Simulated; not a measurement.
# I on Hf(0001): change of the work function

Wanted: Δφ(θ) for I/Hf(0001), starting from the hcp site.

Calculated with an electronic-structure code; plane-wave DFT, PBE, built-in PAW.

This is a report of a sequence of runs, with most program output left out.

**1. Set-up**

The cell holds 4 atoms: 4 Hf. Cell: a = 3.200 Å, b = 3.200 Å, c = 25.594 Å, α = 90.0°, β = 90.0°, γ = 60.0°. Vacuum lies along c.

**2. The clean slab**

The bare slab comes first, as the zero from which every change is counted. The two lowest layers are held at bulk places and the upper ones relax. The dipole correction removes the false field that a one-sided slab makes across the periodic vacuum, so each face gets a flat vacuum level of its own.

File input.yaml:

```yaml
crystal:
  lattice:
    - [3.2, 0.0, 0.0]
    - [1.6, 2.7712812921, 0.0]
    - [0.0, 0.0, 25.5936]
  atoms:
    - { symbol: Hf, position: [0.6666666667, 0.6666666667, 0.3516504126] }
    - { symbol: Hf, position: [0.0, 0.0, 0.4505501375] }
    - { symbol: Hf, position: [0.6666666667, 0.6666666667, 0.5494498625] }
    - { symbol: Hf, position: [0.0, 0.0, 0.6483495874] }
kpoints:
  mp_grid: { grid: [11, 11, 1] }
hamiltonian:
  xc: pbe
scf:
  occupations: { method: fermi_dirac, width: 0.1 }
  convergence: { dr2_threshold: 1.0e-08 }
efield:
  axis: 3
  dipole_correction: true
  ramp_position: 0.97
  ramp_width: 0.06
relax:
  f_tol: 0.02
  max_steps: 60
  constraints: [{ sites: [0, 1] }]
output:
  write_potential: true
  write_density: true
  volumetric_format: npy
```

Run with:

```
$ dft run input.yaml --threads 4 --pin off --max-ram 12288MiB --backend cpu --events-out ev --progress --plain --runs-dir out
```

Elapsed: 26 s, on 4 threads of Intel Xeon Platinum 8375C at 2.90GHz (Ice Lake), shared host; peak memory 0.77 GiB; 95 s of CPU time.

The steps of the relaxation:

```tsv
step	energy less that of the first step (eV)	largest force component (eV/Å)
1	0.0000	0.8358
2	0.0080	1.1587
3	-0.0616	0.1698
4	-0.0635	0.0502
5	-0.0637	0.0014
```

Relaxation step 2 was tried and not accepted.

Forces are held to the 6 operations that the run works with; a distortion that breaks them can't arise in this run.

The atoms that moved most (Å):

```tsv
atom	dx	dy	dz	length
Hf3	0.000	0.000	0.112	0.112
Hf4	0.000	0.000	-0.042	0.042
```

The relaxed structure:

```xyz
4
Lattice="3.2000 0.0000 0.0000 1.6000 2.7713 0.0000 0.0000 0.0000 25.5936" Properties=species:S:1:pos:R:3
Hf    3.2000    1.8475    9.0000
Hf    0.0000    0.0000   11.5312
Hf    3.2000    1.8475   14.1742
Hf    0.0000    0.0000   16.5520
```

This step gave:

```
energy at zero smearing        : -62883.4811 eV
work function, upper face      : 4.326 eV
work function, lower face      : 4.379 eV
dipole along the normal        : 0.002619 e·Å
step between the vacuum levels : -0.05344 eV
```

Running mean over 2.5312 Å of the planar mean; the ramp of the sawtooth is left out. The electron's electrostatic potential energy less the Fermi level by z:

```tsv
z (Å)	electron's electrostatic potential energy less the Fermi level (eV)
3.0	4.38
3.5	4.38
4.0	4.38
4.5	4.37
5.0	4.35
5.5	4.29
6.0	4.13
6.5	3.64
7.0	2.31
7.5	-0.565
8.0	-4.04
8.5	-6.60
9.0	-7.40
9.5	-7.41
10.0	-7.30
10.5	-7.25
11.0	-7.26
11.5	-7.25
12.0	-7.07
12.5	-6.73
13.0	-6.67
13.5	-6.89
14.0	-7.23
14.5	-7.58
15.0	-8.07
15.5	-8.21
16.0	-7.96
16.5	-7.55
17.0	-6.75
17.5	-4.39
18.0	-0.953
18.5	2.05
19.0	3.51
19.5	4.05
20.0	4.23
20.5	4.30
21.0	4.32
21.5	4.32
22.0	4.33
22.5	4.33
```

The relaxation took 5 steps and lowered the energy by 0.064 eV; the largest force on the free atoms ends at 0.0014 eV/Å.

The work function of the upper face is 4.33 eV.

**3. Adsorbate added, k-mesh 4×4×1, coverage 0.111 ML**

System of this step: I/Hf(0001). The cell holds 37 atoms: 36 Hf and 1 I. Cell: a = 9.600 Å, b = 9.600 Å, c = 28.283 Å, α = 90.0°, β = 90.0°, γ = 60.0°. Vacuum lies along c.

The clean slab as it ended is repeated in the plane and the adsorbate is set on one face; the cell's size fixes the coverage, and the k-mesh shrinks with it to keep the sampling density about even. Adsorbate and upper layers relax, since the dipole depends on the height.

File input.yaml:

```yaml
crystal:
  lattice:
    - [9.6, 0.0, 0.0]
    - [4.8, 8.3138438763, 0.0]
    - [0.0, 0.0, 28.282691954]
  atoms:
    - { symbol: Hf, position: [0.2222222222, 0.2222222222, 0.3182158196] }
    - { symbol: Hf, position: [0.0, 0.0, 0.4077122509] }
    - { symbol: Hf, position: [0.2222222222, 0.2222222222, 0.5011601337] }
    - { symbol: Hf, position: [0.0, 0.0, 0.5852329734] }
    - { symbol: Hf, position: [0.2222222222, 0.5555555556, 0.3182158196] }
    - { symbol: Hf, position: [0.0, 0.3333333333, 0.4077122509] }
    - { symbol: Hf, position: [0.2222222222, 0.5555555556, 0.5011601337] }
    - { symbol: Hf, position: [0.0, 0.3333333333, 0.5852329734] }
[... 25 atom lines left out ...]
    - { symbol: Hf, position: [0.6666666667, 0.6666666667, 0.4077122509] }
    - { symbol: Hf, position: [0.8888888889, 0.8888888889, 0.5011601337] }
    - { symbol: Hf, position: [0.6666666667, 0.6666666667, 0.5852329734] }
    - { symbol: I, position: [0.2222222222, 0.2222222222, 0.6817841804] }
kpoints:
  mp_grid: { grid: [4, 4, 1] }
hamiltonian:
  xc: pbe
scf:
  occupations: { method: fermi_dirac, width: 0.1 }
  convergence: { dr2_threshold: 1.0e-08 }
efield:
  axis: 3
  dipole_correction: true
  ramp_position: 0.97
  ramp_width: 0.06
relax:
  f_tol: 0.02
  max_steps: 60
  constraints:
    - { sites: [0, 1, 4, 5, 8, 9, 12, 13, 16, 17, 20, 21, 24, 25, 28, 29, 32, 33] }
output:
  bader: true
  write_potential: true
  write_density: true
  volumetric_format: npy
```

It took 20 min on 4 threads; peak memory 7.7 GiB.

The steps of the relaxation:

```tsv
step	energy less that of the first step (eV)	largest force component (eV/Å)
1	0.0000	1.1440
2	-0.2194	0.5823
3	-0.2953	0.2082
4	-0.3006	0.0705
5	-0.3013	0.0081
```

The run keeps the 6 symmetry operations that it works with, so distortions that break them were not tested.

The atoms that moved most (Å):

```tsv
atom	dx	dy	dz	length
I37	0.000	0.000	-0.318	0.318
Hf8	-0.058	0.034	0.062	0.091
Hf16	0.000	-0.067	0.062	0.091
Hf20	0.058	0.034	0.062	0.091
Hf3	0.000	0.000	0.086	0.086
Hf35	0.000	0.000	-0.060	0.060
Hf4	-0.020	-0.012	-0.049	0.054
Hf28	0.020	-0.012	-0.049	0.054
```

The relaxed structure:

```xyz
37
Lattice="9.6000 0.0000 0.0000 4.8000 8.3138 0.0000 0.0000 0.0000 28.2827" Properties=species:S:1:pos:R:3
Hf    3.2000    1.8475    9.0000
Hf    0.0000    0.0000   11.5312
Hf    3.2000    1.8475   14.2601
Hf   -0.0203   -0.0117   16.5033
Hf    4.8000    4.6188    9.0000
Hf    1.6000    2.7713   11.5312
Hf    4.8074    4.6217   14.1610
Hf    1.5418    2.8049   16.6135
Hf    6.4000    7.3901    9.0000
Hf    3.2000    5.5426   11.5312
Hf    6.4012    7.3822   14.1610
Hf    3.2000    5.5660   16.5033
Hf    6.4000    1.8475    9.0000
Hf    3.2000    0.0000   11.5312
Hf    6.4062    1.8525   14.1610
Hf    3.2000   -0.0671   16.6135
Hf    8.0000    4.6188    9.0000
Hf    4.8000    2.7713   11.5312
Hf    8.0000    4.6188   14.1700
Hf    4.8582    2.8049   16.6135
Hf    9.6000    7.3901    9.0000
Hf    6.4000    5.5426   11.5312
Hf    9.5988    7.3822   14.1610
Hf    6.4158    5.5334   16.5660
Hf    9.6000    1.8475    9.0000
Hf    6.4000    0.0000   11.5312
Hf    9.5938    1.8525   14.1610
Hf    6.4203   -0.0117   16.5033
Hf   11.2000    4.6188    9.0000
Hf    8.0000    2.7713   11.5312
Hf   11.1926    4.6217   14.1610
Hf    8.0000    2.7896   16.5660
Hf   12.8000    7.3901    9.0000
Hf    9.6000    5.5426   11.5312
Hf   12.8000    7.3901   14.1146
Hf    9.5842    5.5334   16.5660
I     3.2000    1.8475   18.9645
```

This step gave:

- energy at zero smearing: -573466.5402 eV
- work function, upper face: 4.155 eV
- dipole along the normal: 0.09905 e·Å
- step between the vacuum levels: -0.2246 eV

Running mean over 2.5312 Å of the planar mean; the ramp of the sawtooth is left out. The electron's electrostatic potential energy less the Fermi level by z:

```tsv
z (Å)	electron's electrostatic potential energy less the Fermi level (eV)
4	4.38
5	4.35
6	4.12
7	2.30
8	-4.04
9	-7.42
10	-7.30
11	-7.26
12	-7.09
13	-6.71
14	-7.24
15	-8.00
16	-7.91
17	-6.91
18	-1.61
19	2.56
20	3.53
21	4.02
22	4.15
23	4.15
24	4.15
25	4.15
```

The relaxation took 5 steps and lowered the energy by 0.30 eV; the largest force on the free atoms ends at 0.0081 eV/Å.

The covered face has 4.15 eV, -0.17 eV against the clean one; the bare back face has moved by -0.00 eV, a measure of how thin the slab is.

**4. The covered slab, k-mesh 6×6×1, coverage 0.25 ML**

System of this step: I/Hf(0001). The cell holds 17 atoms: 16 Hf and 1 I. Cell: a = 6.400 Å, b = 6.400 Å, c = 28.283 Å, α = 90.0°, β = 90.0°, γ = 60.0°. Vacuum lies along c.

Another coverage, to see how the dipoles act on each other as their distance changes.

File input.yaml:

```yaml
crystal:
  lattice:
    - [6.4, 0.0, 0.0]
    - [3.2, 5.5425625842, 0.0]
    - [0.0, 0.0, 28.282691954]
  atoms:
    - { symbol: Hf, position: [0.3333333333, 0.3333333333, 0.3182158196] }
    - { symbol: Hf, position: [0.0, 0.0, 0.4077122509] }
    - { symbol: Hf, position: [0.3333333333, 0.3333333333, 0.5011601337] }
    - { symbol: Hf, position: [0.0, 0.0, 0.5852329734] }
    - { symbol: Hf, position: [0.3333333333, 0.8333333333, 0.3182158196] }
    - { symbol: Hf, position: [0.0, 0.5, 0.4077122509] }
    - { symbol: Hf, position: [0.3333333333, 0.8333333333, 0.5011601337] }
    - { symbol: Hf, position: [0.0, 0.5, 0.5852329734] }
    - { symbol: Hf, position: [0.8333333333, 0.3333333333, 0.3182158196] }
    - { symbol: Hf, position: [0.5, 0.0, 0.4077122509] }
    - { symbol: Hf, position: [0.8333333333, 0.3333333333, 0.5011601337] }
    - { symbol: Hf, position: [0.5, 0.0, 0.5852329734] }
    - { symbol: Hf, position: [0.8333333333, 0.8333333333, 0.3182158196] }
    - { symbol: Hf, position: [0.5, 0.5, 0.4077122509] }
    - { symbol: Hf, position: [0.8333333333, 0.8333333333, 0.5011601337] }
    - { symbol: Hf, position: [0.5, 0.5, 0.5852329734] }
    - { symbol: I, position: [0.3333333333, 0.3333333333, 0.6817841804] }
kpoints:
  mp_grid: { grid: [6, 6, 1] }
hamiltonian:
  xc: pbe
scf:
  occupations: { method: fermi_dirac, width: 0.1 }
  convergence: { dr2_threshold: 1.0e-08 }
efield:
  axis: 3
  dipole_correction: true
  ramp_position: 0.97
  ramp_width: 0.06
relax:
  f_tol: 0.02
  max_steps: 60
  constraints: [{ sites: [0, 1, 4, 5, 8, 9, 12, 13] }]
output:
  bader: true
  dos: { projected: true, e_range: [-8, 4] }
  write_potential: true
  write_density: true
  volumetric_format: npy
  elf: true
```

Wall time 5.2 min (4 threads); peak memory 5.8 GiB; 20 min of CPU time.

Step by step:

```tsv
step	energy less that of the first step (eV)	largest force component (eV/Å)
1	0.0000	1.1568
2	-0.2862	0.5910
3	-0.3500	0.2988
4	-0.3589	0.0829
5	-0.3600	0.0140
```

The run keeps the 6 symmetry operations that it works with, so distortions that break them were not tested.

The atoms that moved most (Å):

```tsv
atom	dx	dy	dz	length
I17	0.000	0.000	-0.309	0.309
Hf4	0.000	0.000	-0.125	0.125
Hf8	-0.068	0.039	0.078	0.111
Hf12	0.000	-0.079	0.078	0.111
Hf16	0.068	0.039	0.078	0.111
Hf3	0.000	0.000	0.098	0.098
Hf15	-0.011	-0.007	-0.042	0.044
Hf11	0.000	0.013	-0.042	0.044
```

The relaxed structure:

```cif
data_structure
_symmetry_space_group_name_H-M 'P 1'
_symmetry_Int_Tables_number 1
_cell_length_a 6.4000
_cell_length_b 6.4000
_cell_length_c 28.2827
_cell_angle_alpha 90.000
_cell_angle_beta 90.000
_cell_angle_gamma 60.000
_cell_volume 1003.25
loop_
_atom_site_label
_atom_site_type_symbol
_atom_site_fract_x
_atom_site_fract_y
_atom_site_fract_z
_atom_site_occupancy
Hf1 Hf 0.33333 0.33333 0.31822 1
Hf2 Hf 0.00000 0.00000 0.40771 1
Hf3 Hf 0.33333 0.33333 0.50462 1
Hf4 Hf 0.00000 0.00000 0.58083 1
Hf5 Hf 0.33333 0.83333 0.31822 1
Hf6 Hf 0.00000 0.50000 0.40771 1
Hf7 Hf 0.33571 0.83214 0.49969 1
Hf8 Hf 0.98583 0.50708 0.58799 1
Hf9 Hf 0.83333 0.33333 0.31822 1
Hf10 Hf 0.50000 0.00000 0.40771 1
Hf11 Hf 0.83214 0.33571 0.49969 1
Hf12 Hf 0.50708 0.98583 0.58799 1
Hf13 Hf 0.83333 0.83333 0.31822 1
Hf14 Hf 0.50000 0.50000 0.40771 1
Hf15 Hf 0.83214 0.83214 0.49969 1
Hf16 Hf 0.50708 0.50708 0.58799 1
I17 I 0.33333 0.33333 0.67086 1
```

Numbers from this step:

```yaml
energy_at_zero_smearing: -259049.2194 eV
work_function_upper_face: 4.018 eV
work_function_lower_face: 4.377 eV
dipole_along_the_normal: 0.07046 e·Å
step_between_the_vacuum_levels: -0.3594 eV
```

The density of states has structure finer than the step of the table below, so its rows give means over 0.5 eV, whole bins alone (the curve runs from -8 to 1.98 eV). Peaks (eV: height): -1.20: 44.5, -1.08: 132, -1.02: 66.7, 0.06: 41.5, 0.63: 46.4, 1.05: 51.1, 1.17: 51.0.

Density of states against energy, zero at the Fermi level; means over each step:

```tsv
energy (eV)	density of states (states/eV a cell)
-7.5	0
-7.0	0.169
-6.5	1.08
-6.0	1.66
-5.5	2.97
-5.0	3.60
-4.5	5.62
-4.0	8.98
-3.5	8.65
-3.0	11.4
-2.5	14.5
-2.0	12.7
-1.5	13.2
-1.0	33.4
-0.5	15.3
0.0	23.1
0.5	25.6
1.0	27.8
1.5	19.1
```

Projected DOS per atom over height of the atomic layer and energy from the Fermi level. Layers: Hf4 Hf4 Hf4 Hf4 I from below.

Values in states/eV, 22 rows by 5 columns, each cell a mean:
```
1.21 1.35 1.39 1.16 0.09
0.90 1.11 1.46 1.32 0.11
1.84 1.42 1.29 1.52 0.10
1.84 1.24 1.12 1.55 0.17
1.91 0.98 0.89 1.51 0.22
1.22 0.73 0.67 1.03 0.11
1.56 1.82 1.69 1.53 0.22
1.03 0.85 0.93 0.97 0.12
0.50 0.66 0.74 0.59 0.20
0.76 0.93 1.06 0.85 0.51
0.63 0.75 0.74 0.52 0.68
0.50 0.69 0.66 0.41 0.74
0.41 0.54 0.48 0.30 1.28
0.27 0.26 0.29 0.56 4.62
0.25 0.25 0.30 0.33 1.69
0.12 0.13 0.10 0.17 0.66
0.13 0.17 0.16 0.19 0.33
0.08 0.12 0.12 0.10 0.10
0.03 0.09 0.10 0.05 0.03
0.01 0.04 0.04 0.02 0.01
0.00 0.00 0.00 0.00 0.00
0.00 0.00 0.00 0.00 0.00
```
Columns: height of the atomic layer (Å) from 9 to 19.0; rows upwards: energy from the Fermi level (eV) from -7.96 to 1.95.

Electrostatic potential energy in the ca plane at fractional y = 0.333, with atoms of Hf and I within 0.2 Å of it. With pseudopotentials it is smooth inside the atoms' cores, unlike the true potential.

Values in eV, 9 rows by 16 columns, each cell a mean:
```
 -1   3   4  -5 -25  -5   3   3   8   9   9   9   9   9   9   9
 -6   7   6 -11 -29 -11   6   6   8   9   9   9   9   9   9   9
  1   1   2  -1 -18  -1   2   1   7   9   9   9   9   9   9   9
  5  -8  -4   5   3   5  -4  -5   6   7   8   9   9   9   9   9
  3  -2   1   3 -11  -1   1   0  -1  -8   5   9   9   9   9   9
 -5   6   6  -6 -29 -14   6   5  -8   1  -3   9   9   9   9   9
 -3   5   5  -4 -28 -12   5   5  -7  -4  -2   9   9   9   9   9
  4  -4  -1   5  -3   2  -1  -2   2  -2   6   9   9   9   9   9
  5  -7  -3   5   1   5  -4  -4   6   8   9   9   9   9   9   9
```
Columns run along c (16.0 Å, from fractional 0.35 to 0.91 of the cell; values clipped at the 3rd and 97th percentile), rows up along a (6.4 Å). Atoms in or near the plane, at fractional coordinates: Hf at (0.50, 0.33), Hf at (0.50, 0.83), I at (0.67, 0.33).

Valence density in the ca plane at fractional y = 0.333, with atoms of Hf and I within 0.2 Å of it. It is the smooth field of the valence electrons, not physical close to the nuclei.

Ten steps, logarithmic in the rise over the least value, from '0' (0 e/Å³) to '9' (30 e/Å³), each cell a mean:
```
11111111112454211111100000000000000000000000
31111111125887411111000000000000000000000000
41111111126998511111000000000000000000000000
31111111125897411111000000000000000000000000
21111111113554211111100000000000000000000000
11112211001121111122100000000000000000000000
10112321000111111122210000000000000000000000
11112321000111111122110111100000000000000000
11111111001232111111111122211000000000000000
21111110012576411111011245531000000000000000
41111110114899621110012368742100000000000000
41111110114899621110012378852100000000000000
21111110013677411111011246531000000000000000
11111111001233211111111123221000000000000000
11112211000111111122110111110000000000000000
10113321000111111122210000000000000000000000
11112211001111111122100000000000000000000000
```
Columns run along c (16.0 Å, from fractional 0.35 to 0.91 of the cell), rows up along a (6.4 Å). Atoms in or near the plane, at fractional coordinates: Hf at (0.50, 0.33), Hf at (0.50, 0.83), I at (0.67, 0.33).

ELF in the ca plane at fractional y = 0.333, with atoms of Hf and I within 0.2 Å of it. It is the smooth field of the valence electrons, not physical close to the nuclei.

Values, 9 rows by 16 columns, each cell a mean:
```
0.30 0.39 0.37 0.29 0.66 0.30 0.40 0.31 0.24 0.04 0.01 0.00 0.00 0.00 0.00 0.00
0.38 0.68 0.60 0.41 0.83 0.42 0.65 0.56 0.39 0.05 0.00 0.00 0.00 0.00 0.00 0.00
0.28 0.27 0.27 0.25 0.47 0.27 0.29 0.21 0.17 0.07 0.04 0.01 0.00 0.00 0.00 0.00
0.34 0.24 0.21 0.37 0.23 0.39 0.21 0.21 0.26 0.51 0.38 0.08 0.01 0.00 0.00 0.00
0.28 0.23 0.22 0.27 0.34 0.25 0.26 0.17 0.59 0.67 0.71 0.25 0.02 0.00 0.00 0.00
0.36 0.64 0.53 0.32 0.81 0.45 0.56 0.37 0.54 0.35 0.73 0.36 0.03 0.00 0.00 0.00
0.33 0.52 0.44 0.29 0.75 0.38 0.49 0.31 0.57 0.42 0.73 0.34 0.03 0.00 0.00 0.00
0.30 0.21 0.19 0.32 0.23 0.28 0.22 0.16 0.53 0.71 0.65 0.20 0.01 0.00 0.00 0.00
0.32 0.23 0.21 0.32 0.21 0.36 0.21 0.21 0.18 0.34 0.25 0.05 0.00 0.00 0.00 0.00
```
Columns run along c (16.0 Å, from fractional 0.35 to 0.91 of the cell), rows up along a (6.4 Å). Atoms in or near the plane, at fractional coordinates: Hf at (0.50, 0.33), Hf at (0.50, 0.83), I at (0.67, 0.33).

The relaxation took 5 steps and lowered the energy by 0.36 eV; the largest force on the free atoms ends at 0.014 eV/Å.

By hand: a sheet of dipoles makes a step −p/(ε₀A) in the electron's potential. With e/ε₀ = 180.95 V·Å, p = 0.07046 e·Å and A = 35.47 Å², that is −180.95 × (0.07046) / 35.47 = -0.359 eV, and the two vacuum levels of the run differ by -0.359 eV.

The covered face has 4.02 eV, -0.31 eV against the clean one; the bare back face has moved by -0.00 eV, a measure of how thin the slab is.

**5. The covered slab, k-mesh 6×6×1, coverage 0.5 ML**

System of this step: I/Hf(0001). The cell holds 18 atoms: 16 Hf and 2 I. Its edges and angles: a = 6.400 Å, b = 6.400 Å, c = 28.283 Å, α = 90.0°, β = 90.0°, γ = 60.0°. Vacuum lies along c.

input.yaml, as its differences from that of step 4:

```diff
@@ -23,2 +23,3 @@
     - { symbol: I, position: [0.3333333333, 0.3333333333, 0.6817841804] }
+    - { symbol: I, position: [0.8333333333, 0.3333333333, 0.6817841804] }
 kpoints:
@@ -45,2 +46 @@
   volumetric_format: npy
-  elf: true
```

The job ended after 14 min (4 threads; peak memory 7 GiB; 54 min of CPU time).

The steps of the relaxation:

```tsv
step	energy less that of the first step (eV)	largest force component (eV/Å)
1	0.0000	1.0022
2	-0.5719	0.6455
3	-0.7227	0.2541
4	-0.6888	0.3082
5	-0.7561	0.0418
6	-0.7568	0.0167
```

Relaxation step 4 was tried and not accepted.

Forces are held to the 4 operations that the run works with; a distortion that breaks them can't arise in this run.

The atoms that moved most (Å):

```tsv
atom	dx	dy	dz	length
I18	0.000	-0.204	-0.395	0.445
I17	0.000	-0.204	-0.395	0.445
Hf8	0.000	0.115	0.147	0.186
Hf16	0.000	0.115	0.147	0.186
Hf12	0.000	-0.084	-0.042	0.093
Hf4	0.000	-0.084	-0.042	0.093
Hf7	0.000	-0.014	-0.078	0.079
Hf15	0.000	-0.014	-0.078	0.079
```

Final coordinates:

```xyz
18
Lattice="6.4000 0.0000 0.0000 3.2000 5.5426 0.0000 0.0000 0.0000 28.2827" Properties=species:S:1:pos:R:3
Hf    3.2000    1.8475    9.0000
Hf    0.0000    0.0000   11.5312
Hf    3.2000    1.8838   14.2403
Hf    0.0000   -0.0836   16.5103
Hf    4.8000    4.6188    9.0000
Hf    1.6000    2.7713   11.5312
Hf    4.8000    4.6050   14.0965
Hf    1.6000    2.8859   16.6986
Hf    6.4000    1.8475    9.0000
Hf    3.2000    0.0000   11.5312
Hf    6.4000    1.8838   14.2403
Hf    3.2000   -0.0836   16.5103
Hf    8.0000    4.6188    9.0000
Hf    4.8000    2.7713   11.5312
Hf    8.0000    4.6050   14.0965
Hf    4.8000    2.8859   16.6986
I     3.2000    1.6435   18.8878
I     6.4000    1.6435   18.8878
```

The relaxation took 6 steps and lowered the energy by 0.76 eV; the largest force on the free atoms ends at 0.017 eV/Å.

The covered face has 3.75 eV, -0.58 eV against the clean one; the bare back face has moved by -0.00 eV, a measure of how thin the slab is.

[end of part 1 of 2]

[Logs are printed without paths, hosts, clocks, repeated set-up lines and the standing remarks that a program may print on its own settings, such as how far it seeks lower states.]

[Hosts, paths, dates, database ids (printed as entryN), source tags and the programs' standing remarks are cut or masked in the printed files.]

[Maps of the electrostatic potential energy from the program leave out the sawtooth potential of an applied field or a dipole correction, so their vacuum need not be flat; planar profiles and work functions include it.]

[The density of states shown here was stored with 400 of the rows of the run's finer table, so its peaks can read low, often by over a quarter, or be missed, and its means over a window can be off by a tenth or more.]
